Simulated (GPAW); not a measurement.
# O/Ta(100): work function by functional and basis, part 2 of 2

Aim: the work function of both faces of O/Ta(100), and its spread over functionals and bases.

GPAW 26.7.0; GPAW, PAW setups; slab in vacuum, relaxation (the session's first sound run).

So far, upper work function (eV): step 2 (relaxation, PBE, GPAW) 8.57; step 3 (the slab's potential, PBE, GPAW) 8.57; step 4 (self-consistent run: xc = "RPBE") 8.47; step 5 (self-consistent run: xc = "LDA") 8.82; step 6 (OptPBE vdW: xc = "optPBE-vdW", GPAW, PAW setups, GPAW) 8.81.

## (7) Self-consistent run: xc = "vdW-DF2"

The same geometry under vdW-DF2, to see how far the functional moves the levels against the vacuum (the van der Waals functionals take revPBE setups).

The input, run.py:

```python
import json
import numpy as np
from ase import Atoms
from gpaw import GPAW, PW

slab = Atoms(
    ['Ta', 'Ta', 'Ta', 'Ta', 'Ta', 'O'],
    positions=[
        [0.00000, 0.00000, 9.00000],
        [1.65500, 1.65500, 10.65500],
        [0.00000, 0.00000, 12.31000],
        [1.65500, 1.65500, 14.01885],
        [0.00000, -0.00000, 15.92036],
        [0.00000, -0.00000, 17.65160]],
    cell=[[3.31, 0.0, 0.0], [0.0, 3.31, 0.0], [0.0, 0.0, 26.98]],
    pbc=[True, True, False])

slab.calc = GPAW(mode=PW(500), xc='vdW-DF2', kpts={'size': (10, 10, 1), 'gamma': True},
                 occupations={'name': 'fermi-dirac', 'width': 0.1}, nbands='160%',
                 convergence={'density': 1e-05}, maxiter=200,
                 poissonsolver={'dipolelayer': 'xy'},
                 symmetry={'tolerance': 1e-3}, txt='slab.txt')
result = {}
energy = slab.get_potential_energy()
fermi = slab.calc.get_fermi_level()
v = slab.calc.get_electrostatic_potential().mean((0, 1)) - fermi
n = slab.calc.get_pseudo_density().mean((0, 1))
L = slab.cell[2, 2]
z = np.arange(len(v)) * L / len(v)
low, high = slab.positions[:, 2].min(), slab.positions[:, 2].max()
below, above = np.interp([low - 6.8, high + 6.8], z, v)
slopes = [np.interp(x, z, np.gradient(v, z)) for x in (low - 6.8, high + 6.8)]
eps = np.array([[slab.calc.get_eigenvalues(k, s) for k in range(len(slab.calc.get_ibz_k_points()))]
                for s in range(slab.calc.get_number_of_spins())]) - fermi
top, bottom = eps[eps < 0].max(), eps[eps > 0].min()
dipole = slab.get_dipole_moment()[2]
print(f'energy {energy:.4f} eV, Fermi level {fermi:.4f} eV, dipole {dipole:.5f} e A')
print(f'potential 6.8 A off the faces, from the Fermi level: lower {below:.4f} eV, upper {above:.4f} eV')
print(f'slope of the potential there: lower {slopes[0]:.5f}, upper {slopes[1]:.5f} eV/A')
print(f'nearest levels on the mesh: {top:.4f} and {bottom:.4f} eV')
print('magnetic moment', round(slab.get_magnetic_moment(), 3))
result.update(energy=energy, fermi=fermi, dipole=dipole, below=below, above=above, slopes=slopes, edges=[top, bottom],
              z=z.tolist(), v=v.tolist(), n=n.tolist(), positions=slab.positions.tolist(),
              forces=slab.get_forces(apply_constraint=False).tolist(), moments=slab.get_magnetic_moments().tolist())
json.dump(result, open('result.json', 'w'))
```

On the command line:

```console
OMP_NUM_THREADS=1 OPENBLAS_NUM_THREADS=1 python run.py
```

Log:

```text
energy -798.6895 eV, Fermi level -0.5546 eV, dipole -0.28677 e A
potential 6.8 A off the faces, from the Fermi level: lower 4.3312 eV, upper 9.0656 eV
slope of the potential there: lower -0.00004, upper 0.00035 eV/A
nearest levels on the mesh: -0.0346 and 0.0390 eV
magnetic moment 0.0
```

The job ended after 12 min (1 thread of Arm Neoverse V1, shared host; peak memory 0.62 GiB).

Numbers from this step:

| Property | Result |
| --- | --- |
| dipole along the normal | -0.2868 e·Å |
| levels nearest the Fermi level on the mesh | -0.03461, 0.03904 eV from the Fermi level |
| upper work function | 9.066 eV |
| lower work function | 4.331 eV |

The electrostatic potential energy of an electron (without an applied field's), less the Fermi level, planar mean oscillates, so the rows of the table below give means over windows of 1 Å about each position, cut where the curve ends. Its maxima inside the range that stand out by 2 % of the span (Å: eV): 9.8: -7.15, 11.5: -7.18, 13.2: -6.40, 14.9: -4.23, 17.2: 2.47, 26.5: 9.07. Its minima: 9.1: -17.7, 10.7: -17.5, 12.3: -17.4, 14.0: -17.4, 15.9: -17.4, 17.6: -2.24.

The electrostatic potential energy of an electron (without an applied field's), less the Fermi level, planar mean by z; means over each step:

z (Å), electrostatic potential energy of an electron (without an applied field's), less the Fermi level, planar mean (eV) and a bar from the least value:
```
        0        5.2 #########################
        1        4.3 ########################
        2        4.3 ########################
        3        4.3 ########################
        4        4.3 ########################
        5        4.3 ########################
        6        4.2 ########################
        7        3.4 #######################
        8       -1.8 ################
        9      -14.7 
       10      -10.1 ######
       11      -12.9 ##
       12      -13.0 ##
       13       -9.2 #######
       14      -14.4 
       15       -6.4 ##########
       16      -13.9 #
       17       -0.1 ##################
       18        3.3 #######################
       19        8.9 ##############################
       20        9.1 ##############################
       21        9.1 ##############################
       22        9.1 ##############################
       23        9.1 ##############################
       24        9.1 ##############################
       25        9.1 ##############################
       26        9.1 ##############################
```

The upper face's work function is 9.066 eV, against 8.572 eV in the first plane-wave PBE run at this geometry.

## (8) Self-consistent run: xc = "revPBE"

The same geometry under revPBE, to see how far the functional moves the levels against the vacuum.

run.py: that of step 7 with these lines changed.

```diff
@@ -17,3 +17,3 @@
 
-slab.calc = GPAW(mode=PW(500), xc='vdW-DF2', kpts={'size': (10, 10, 1), 'gamma': True},
+slab.calc = GPAW(mode=PW(500), xc='revPBE', kpts={'size': (10, 10, 1), 'gamma': True},
                  occupations={'name': 'fermi-dirac', 'width': 0.1}, nbands='160%',
```

Log:

```text
energy -51.4307 eV, Fermi level -0.2656 eV, dipole -0.27753 e A
potential 6.8 A off the faces, from the Fermi level: lower 3.8791 eV, upper 8.4611 eV
slope of the potential there: lower 0.00005, upper 0.00036 eV/A
nearest levels on the mesh: -0.0183 and 0.0465 eV
magnetic moment 0.0
```

It took 6 min on 1 thread; peak memory 0.4 GiB.

Numbers from this step:

```
dipole along the normal                    : -0.2775 e·Å
levels nearest the Fermi level on the mesh : -0.01827, 0.04653 eV from the Fermi level
upper work function                        : 8.461 eV
lower work function                        : 3.879 eV
```

The electrostatic potential energy of an electron (without an applied field's), less the Fermi level, planar mean oscillates, so the rows of the table below give means over windows of 1 Å about each position, cut where the curve ends. Its maxima inside the range that stand out by 2 % of the span (Å: eV): 9.8: -7.02, 11.5: -7.01, 13.2: -6.24, 14.9: -4.06, 17.2: 2.33, 26.5: 8.46. Its minima: 9.0: -17.6, 10.7: -17.3, 12.3: -17.2, 14.0: -17.2, 15.9: -17.4, 17.6: -2.65.

Electrostatic potential energy of an electron (without an applied field's), less the Fermi level, planar mean against z; means over each step:

```tsv
z (Å)	electrostatic potential energy of an electron (without an applied field's), less the Fermi level, planar mean (eV)
0	4.75
1	3.88
2	3.88
3	3.88
4	3.88
5	3.87
6	3.78
7	3.13
8	-1.85
9	-14.6
10	-9.96
11	-12.7
12	-12.9
13	-9.07
14	-14.2
15	-6.23
16	-13.8
17	-0.189
18	2.84
19	8.28
20	8.45
21	8.46
22	8.46
23	8.46
24	8.46
25	8.46
26	8.46
```

The upper face's work function is 8.461 eV, against 8.572 eV in the first plane-wave PBE run at this geometry.

## (9) Real-space grid: mode = "fd"

A real-space grid is a second complete basis, so it checks the plane-wave result.

run.py: that of step 8 with these lines changed.

```diff
@@ -3,3 +3,3 @@
 from ase import Atoms
-from gpaw import GPAW, PW
+from gpaw import GPAW
 
@@ -17,3 +17,3 @@
 
-slab.calc = GPAW(mode=PW(500), xc='revPBE', kpts={'size': (10, 10, 1), 'gamma': True},
+slab.calc = GPAW(mode='fd', h=0.18, xc='PBE', kpts={'size': (10, 10, 1), 'gamma': True},
                  occupations={'name': 'fermi-dirac', 'width': 0.1}, nbands='160%',
```

Log:

```text
energy -53.9980 eV, Fermi level -6.2859 eV, dipole -0.27793 e A
potential 6.8 A off the faces, from the Fermi level: lower 3.9906 eV, upper 8.5811 eV
slope of the potential there: lower -0.00004, upper 0.00000 eV/A
nearest levels on the mesh: -0.0137 and 0.0578 eV
magnetic moment 0.0
```

Elapsed: 22 min, on 1 thread; peak memory 1.8 GiB.

Numbers from this step:

| Quantity | Value |
| --- | --- |
| dipole along the normal | -0.2779 e·Å |
| levels nearest the Fermi level on the mesh | -0.01374, 0.05778 eV from the Fermi level |
| upper work function | 8.581 eV |
| lower work function | 3.991 eV |

The upper face's work function is 8.581 eV, against 8.572 eV in the first plane-wave PBE run at this geometry.

## (10) Atomic orbitals: mode = "lcao"

Atom-centred orbitals end a few angstrom from the surface, which tests how much the density's tail matters.

run.py: that of step 9 with these lines changed.

```diff
@@ -17,4 +17,4 @@
 
-slab.calc = GPAW(mode='fd', h=0.18, xc='PBE', kpts={'size': (10, 10, 1), 'gamma': True},
-                 occupations={'name': 'fermi-dirac', 'width': 0.1}, nbands='160%',
+slab.calc = GPAW(mode='lcao', basis='dzp', h=0.18, xc='PBE', kpts={'size': (10, 10, 1), 'gamma': True},
+                 occupations={'name': 'fermi-dirac', 'width': 0.1}, nbands='120%',
                  convergence={'density': 1e-05}, maxiter=200,
```

Log:

```text
energy -52.0287 eV, Fermi level -6.2605 eV, dipole -0.27740 e A
potential 6.8 A off the faces, from the Fermi level: lower 3.9697 eV, upper 8.5513 eV
slope of the potential there: lower 0.00000, upper 0.00000 eV/A
nearest levels on the mesh: -0.0041 and 0.0559 eV
magnetic moment 0.0
```

It took 22 min on 1 thread; peak memory 0.55 GiB.

This step gave:

| Property | Result |
| --- | --- |
| dipole along the normal | -0.2774 e·Å |
| levels nearest the Fermi level on the mesh | -0.004124, 0.05591 eV from the Fermi level |
| upper work function | 8.551 eV |
| lower work function | 3.970 eV |

The electrostatic potential energy of an electron (without an applied field's), less the Fermi level, planar mean oscillates, so the rows of the table below give means over windows of 1.73 Å about each position, cut where the curve ends. Its maxima inside the range that stand out by 2 % of the span (Å: eV): 9.8: -7.02, 11.5: -6.97, 13.1: -6.20, 14.9: -3.96, 17.1: 2.33. Its minima: 9.0: -17.7, 10.7: -17.4, 12.3: -17.2, 14.0: -17.3, 16.0: -17.3, 17.6: -2.43.

Table of electrostatic potential energy of an electron (without an applied field's), less the Fermi level, planar mean by z; means over each step:

```tsv
z (Å)	electrostatic potential energy of an electron (without an applied field's), less the Fermi level, planar mean (eV)
0.86	4.03
2.59	3.97
4.32	3.97
6.05	3.84
7.78	-0.958
9.51	-12.2
11.24	-12.1
12.97	-11.5
14.70	-9.72
16.43	-7.61
18.16	4.23
19.89	8.54
21.62	8.55
23.35	8.55
25.08	8.55
26.81	8.55
```

The upper face's work function is 8.551 eV, against 8.572 eV in the first plane-wave PBE run at this geometry.

## (11) Cost and result by level

Times are for 1 thread of Arm Neoverse V1, shared host. The runs compared:

```tsv
no.	run	upper work function (eV)	lower work function (eV)	time	memory (GiB)
1	pw	8.572	3.991	6.8 min	0.4
2	RPBE	8.465	3.864	6.5 min	0.4
3	LDA	8.822	4.222	6.1 min	0.4
4	optPBE vdW	8.808	4.187	7 min	0.62
5	vdW DF2	9.066	4.331	12 min	0.62
6	revPBE	8.461	3.879	6 min	0.4
7	fd	8.581	3.991	22 min	1.8
8	lcao	8.551	3.970	22 min	0.55
```

## (12) Side by side

Results and costs are gathered.

This step: comparison of work functions, dipole and cost (GPAW 26.7.0).

Ladder, by row:

```tsv
step	code	work function, upper (eV)	work function, lower (eV)	dipole (e Å)	wall time (s)	peak memory (GiB)	threads
pw	GPAW	8.572	3.991	-0.2775	409.2	0.4	1
RPBE	GPAW	8.465	3.864	-0.2787	390.9	0.4	1
LDA	GPAW	8.822	4.222	-0.2786	365.8	0.4	1
optPBE-vdW	GPAW	8.808	4.187	-0.2799	417.7	0.62	1
vdW-DF2	GPAW	9.066	4.331	-0.2868	700.2	0.62	1
revPBE	GPAW	8.461	3.879	-0.2775	361.9	0.4	1
fd	GPAW	8.581	3.991	-0.2779	1316	1.8	1
lcao	GPAW	8.551	3.97	-0.2774	1305	0.55	1
```

## (13) Outcome

```yaml
work_function_upper_and_lower_face: 8.572 and 3.991 eV
dipole_along_the_normal: -0.277 e Å
```

With plane waves and PBE the work function is 8.57 eV on the upper face and 3.99 eV on the lower. The two faces differ by 4.6 eV, the step that the slab's dipole makes (e p/(ε0 A) gives 4.6 eV), so the dipole layer is needed. Over the sound runs of the table the upper face's work function spans 8.461 (revPBE) to 9.066 eV (vdW-DF2). A step this large can push the bands of the two faces into overlap; where that closed the gap, the step is pinned by the semilocal gap, which is too small. The cell of 11.0 Å² holds one O, started on one chosen site; other sites and coverages weren't tried. The in-plane lattice was kept as typed, which isn't the functional's own and leaves some strain; spin-orbit coupling and temperature are left out.

[Logs are printed without paths, hosts, clocks, repeated set-up lines and the standing remarks that a program may print on its own settings, such as how far it seeks lower states.]

[Hosts, paths, dates, database ids (printed as entryN), source tags and the programs' standing remarks are cut or masked in the printed files.]
